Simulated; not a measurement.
# Mo (Im-3m): ballistic conductance, part 2 of 2

Aim: how many channels does Mo (Im-3m) offer at the Fermi level, and how does that depend on direction?

unnamed code; plane-wave DFT, PBE, PAW files; ballistic transport by layer matching (Landauer), zero bias.

So far, lead conductance per cell (G₀): step 3 (current along the normal of (100)) 1.62.

## (7) Sums over the Fermi surface

This step: plane-wave DFT, PBE, PAW files; ballistic transport by layer matching (Landauer), zero bias; Drude sums at 300 K from the states by energy.

Numbers from this step:

- neutral level: 0.01071 eV from the run's Fermi level
- DOS at the Fermi level: 0.5917 states/eV a cell
- DOS at the Fermi level per atom: 0.5917 states/eV an atom
- plasma energies: 8.668, 8.668, 8.668 eV
- r.m.s. Fermi speed: 870135 m/s
- resistivity × relaxation time, principal values: 6.51e-22, 6.51e-22, 6.51e-22 Ω m s
- resistivity × relaxation time: 6.51e-22 Ω m s

Conductivity over relaxation time, 300 K, Cartesian axes of the cell (S/(m s)):

```
1535390000000000065536                      0                      0
                     0 1535390000000000065536                      0
                     0                      0 1535390000000000065536
```

Density of states, thermal kernel of 300 K against energy, zero at the neutral level; read off at these points:

| energy (eV) | density of states, thermal kernel of 300 K (states/eV a cell) |
| --- | --- |
| -1.50 | 1.43 |
| -1.40 | 1.09 |
| -1.30 | 0.777 |
| -1.20 | 0.685 |
| -1.10 | 0.628 |
| -1.00 | 0.588 |
| -0.90 | 0.558 |
| -0.80 | 0.537 |
| -0.65 | 0.518 |
| -0.55 | 0.512 |
| -0.45 | 0.512 |
| -0.35 | 0.518 |
| -0.25 | 0.529 |
| -0.15 | 0.547 |
| -0.05 | 0.573 |
| 0.00 | 0.592 |
| 0.05 | 0.617 |
| 0.15 | 0.756 |
| 0.25 | 0.900 |
| 0.35 | 0.929 |
| 0.45 | 0.955 |
| 0.55 | 0.985 |
| 0.65 | 1.02 |
| 0.80 | 1.09 |
| 0.90 | 1.15 |
| 1.00 | 1.25 |
| 1.10 | 1.33 |
| 1.15 | 1.33 |
| 1.20 | 1.32 |
| 1.30 | 1.31 |
| 1.40 | 1.29 |
| 1.50 | 1.32 |

The squared plasma energy, xx = yy = zz by chemical potential, zero at the neutral level:

chemical potential (eV), squared plasma energy, xx = yy = zz (eV²) and a bar from the least value:
```
    -1.50         96 ######################
    -1.40         92 #################
    -1.35         90 ###############
    -1.25         87 #############
    -1.20         86 ###########
    -1.10         84 #########
    -1.00         81 #######
    -0.95         81 ######
    -0.85         79 ####
    -0.75         78 ###
    -0.70         77 ##
    -0.60         76 #
    -0.55         76 #
    -0.45         75 #
    -0.35         75 
    -0.30         75 
    -0.20         75 
    -0.10         75 
    -0.05         75 
     0.00         75 #
     0.05         75 #
     0.10         76 ##
     0.20         79 #####
     0.30         84 ##########
     0.35         87 ############
     0.45         91 #################
     0.55         95 #####################
     0.60         97 #######################
     0.70        100 ##########################
     0.75        101 ###########################
     0.85        103 #############################
     0.95        104 ##############################
     1.00        104 ##############################
     1.10        103 #############################
     1.20        101 ###########################
     1.25        100 ##########################
     1.35         97 ######################
     1.40         95 ####################
     1.50         91 #################
```

The last column is rho x lambda for a spherical Fermi surface alone. Sharvin, by row:

| run | G per area (S/m²) | 0.75 / (G per area) (Ω m²) |
| --- | --- | --- |
| hkl100 | 1.27e15 | 5.93e-16 |
| hkl110 | 1.20e15 | 6.23e-16 |
| hkl111 | 1.29e15 | 5.83e-16 |
| hkl211 | 1.24e15 | 6.03e-16 |

## (8) Transmission mesh of span 20 Å

This rung of the mesh ladder takes 8×8 points.

This step: plane-wave DFT, PBE, PAW files; ballistic transport by layer matching (Landauer), zero bias.

System of this step: Mo. Symmetry: Im-3m, No. 229, cubic system. The conventional cell has a = 3.147 Å, b = 3.147 Å, c = 3.147 Å, α = 90.00°, β = 90.00°, γ = 90.00°. Nearest to Mo lie 8 Mo at 2.73 Å. built on the (1 1 0) plane.

input.yaml

```yaml
crystal:
  lattice:
    - [2.7253819457, 0.0, 0.0]
    - [-0.9084606486, 2.5695147402, 0.0]
    - [0.0, 0.0, 4.4505300808]
  atoms:
    - { symbol: Mo, position: [0.0, 0.0, 0.0] }
    - { symbol: Mo, position: [0.5, 0.5, 0.5] }
hamiltonian:
  xc: pbe
scf:
  occupations: { method: fermi_dirac, width: 0.1 }
kpoints:
  mp_grid: { grid: [15, 15, 9] }
output:
  transmission: { leads: [[0, 0]], kmesh: [8, 8], e_range: [-0.27, 0.27], de: 0.036 }
```

Launch:

```bash
> dft run input.yaml --threads 8 --pin off --max-ram 14336MiB --backend cpu --events-out ev --progress --plain --runs-dir out
```

The job ended after 13 s (8 threads of Arm Neoverse N1, shared host; peak memory 0.4 GiB; 41 s of CPU time).

The run finished with changed settings (output.transmission.kmesh = [8, 8]); it serves as a test.

## (9) Transmission mesh of span 40 Å

This rung of the mesh ladder takes 16×16 points.

input.yaml: that of step 8 with these lines changed.

```diff
@@ -15,2 +15,6 @@
 output:
-  transmission: { leads: [[0, 0]], kmesh: [8, 8], e_range: [-0.27, 0.27], de: 0.036 }
+  transmission:
+    leads: [[0, 0]]
+    kmesh: [16, 16]
+    e_range: [-0.27, 0.27]
+    de: 0.036
```

It took 41 s on 8 threads; peak memory 0.41 GiB.

The run finished with changed settings (output.transmission.kmesh = [16, 16]); it serves as a test.

## (10) Transmission mesh of span 130 Å: output.transmission.kmesh = [52, 52]

This rung of the mesh ladder takes 52×52 points.

input.yaml: that of step 9 with these lines changed.

```diff
@@ -17,3 +17,3 @@
     leads: [[0, 0]]
-    kmesh: [16, 16]
+    kmesh: [52, 52]
     e_range: [-0.27, 0.27]
```

The job ended after 5.8 min (8 threads; peak memory 0.4 GiB).

This step gave:

```yaml
free_energy: -9912.0586 eV
energy_at_zero_smearing: -9912.0375 eV
fermi_energy: 21.17 eV
cell_area: 7.003 Å²
ballistic_conductance_of_the_lead: 1.18e15 S/m²
estimated_errors_of_the_lead_s_conductance: 0, 2.3, 1.7 % (band edges, k-mesh, distance from neutral)
lead_conductance_per_cell: 1.065 G₀
```

Per spin. Table of open channels, zone mean, lead by energy, zero at the Fermi level:

| energy (eV) | open channels, zone mean, lead |
| --- | --- |
| -0.270 | 1.03 |
| -0.234 | 1.03 |
| -0.198 | 1.07 |
| -0.162 | 1.07 |
| -0.126 | 1.07 |
| -0.090 | 1.06 |
| -0.054 | 1.05 |
| -0.018 | 1.05 |
| 0.018 | 1.07 |
| 0.054 | 1.10 |
| 0.090 | 1.11 |
| 0.126 | 1.14 |
| 0.162 | 1.15 |
| 0.198 | 1.20 |
| 0.234 | 1.30 |
| 0.270 | 1.30 |

Open channels over k1 and k2. At -0.0180 eV from the Fermi level (the log's summary may quote the solved energy on the other side of it).

Ten even steps from '_' (0.00) to '@' (3.25), each cell a mean:
```
********==--::__________--************________..----++******
********==--::____________--**********________..----==******
********==----::____________::++++++==________..--------==**
----------**%%****--________________::----::....------------
::::::::++%%%%******++..____________------------::::::::::::
________==************++::__________--------------..________
__________==******@@%%%%**::::::::::==++==--------::________
____________--****%%@@@@##----------==****==--------________
--..__________..++##%%%%++==******++==--==--::::::..==++++++
****==____________::----++************----..________********
******++..________::--==**************----..________********
********--________::--==************++----..________..++****
********--________----==**********++======::____________--++
..------..--------++++----========--%%@@@@##++::____________
________..--------++****------------@@@@@@##****--__________
__________::------------::________..****##********++________
__________..------------::__________..++************--______
--------------::--------::______________==****##@@%%--------
==----------::__....::..::::::..__________::==****----======
****++==----::________::********--____________..----********
********----::________::**********==__________..----********
********==--::________..++**********::________..----********
```
Columns: k1 (b1) from -0.5 to 0.481; rows upwards: k2 (b2) from -0.5 to 0.481.

K parallel (0, 0); listed up to 1.5 Å⁻¹. Im kz of the slowest decaying states against energy, zero at the Fermi level:

| energy (eV) | decay 1 (Å⁻¹) | decay 2 (Å⁻¹) | decay 3 (Å⁻¹) |
| --- | --- | --- | --- |
| -0.270 | 0.428 | 0.513 | 1.03 |
| -0.234 | 0.425 | 0.519 | 1.02 |
| -0.198 | 0.423 | 0.526 | 1.02 |
| -0.162 | 0.421 | 0.532 | 1.01 |
| -0.126 | 0.418 | 0.538 | 1.01 |
| -0.090 | 0.415 | 0.544 | 1.00 |
| -0.054 | 0.412 | 0.550 | 0.995 |
| -0.018 | 0.408 | 0.555 | 0.989 |
| 0.018 | 0.405 | 0.561 | 0.983 |
| 0.054 | 0.401 | 0.566 | 0.977 |
| 0.090 | 0.397 | 0.571 | 0.971 |
| 0.126 | 0.392 | 0.576 | 0.964 |
| 0.162 | 0.388 | 0.581 | 0.958 |
| 0.198 | 0.383 | 0.586 | 0.951 |
| 0.234 | 0.378 | 0.591 | 0.945 |
| 0.270 | 0.372 | 0.595 | 0.938 |

## (11) Conductance against the mesh

This step: plane-wave DFT, PBE, PAW files; ballistic transport by layer matching (Landauer), zero bias; conductance against the mesh across the current.

Table of ballistic conductance of the lead by span of the mesh:

| span of the mesh (Å) | ballistic conductance of the lead (S/m²) |
| --- | --- |
| 20.0 | 1.1e15 |
| 40.0 | 1.2e15 |
| 80.0 | 1.2e15 |
| 130.0 | 1.2e15 |

## (12) Outcome

- Sharvin conductance along the normal of (100): 1.3e15 S/m²
- Sharvin conductance along the normal of (110): 1.2e15 S/m²
- Sharvin conductance along the normal of (111): 1.3e15 S/m²
- Sharvin conductance along the normal of (211): 1.2e15 S/m²
- DOS at the Fermi level per atom: 0.592 states/eV an atom
- r.m.s. Fermi speed: 8.7e5 m/s
- resistivity × relaxation time: 6.5e-22 Ω m s

What this shows: Mo (Im-3m) conducts ballistically at 1.2 to 1.3×10¹⁵ S/m², near copper's free-electron value, G0 k_F²/4π = 1.14×10¹⁵ S/m² for k_F = 1.36 Å⁻¹. The mean over these directions is 1.2×10¹⁵ S/m²; for a spherical Fermi surface 3/(4 G/A) would give ρλ = 6.0×10⁻¹⁶ Ω m², and narrow wires want a small ρλ. The best direction conducts 6.8 % more than the worst; with an error estimate of up to 5.6 % on each value, that isn't resolved. This Fermi surface has several sheets, so the spherical formula is a guide alone. With the measured resistivity, 5.52 µΩ cm at 300 K (CRC Handbook of Chemistry and Physics, 84th ed., 2003, Electrical Resistivity of Pure Metals), ρτ gives a relaxation time of 12 fs and a mean free path near 10 nm. A ballistic conductance counts channels; it says nothing of how often electrons scatter.

[Logs are printed without paths, hosts, clocks, repeated set-up lines and the standing remarks that a program may print on its own settings, such as how far it seeks lower states.]

[Hosts, paths, dates, database ids (printed as entryN), source tags and the programs' standing remarks are cut or masked in the printed files.]
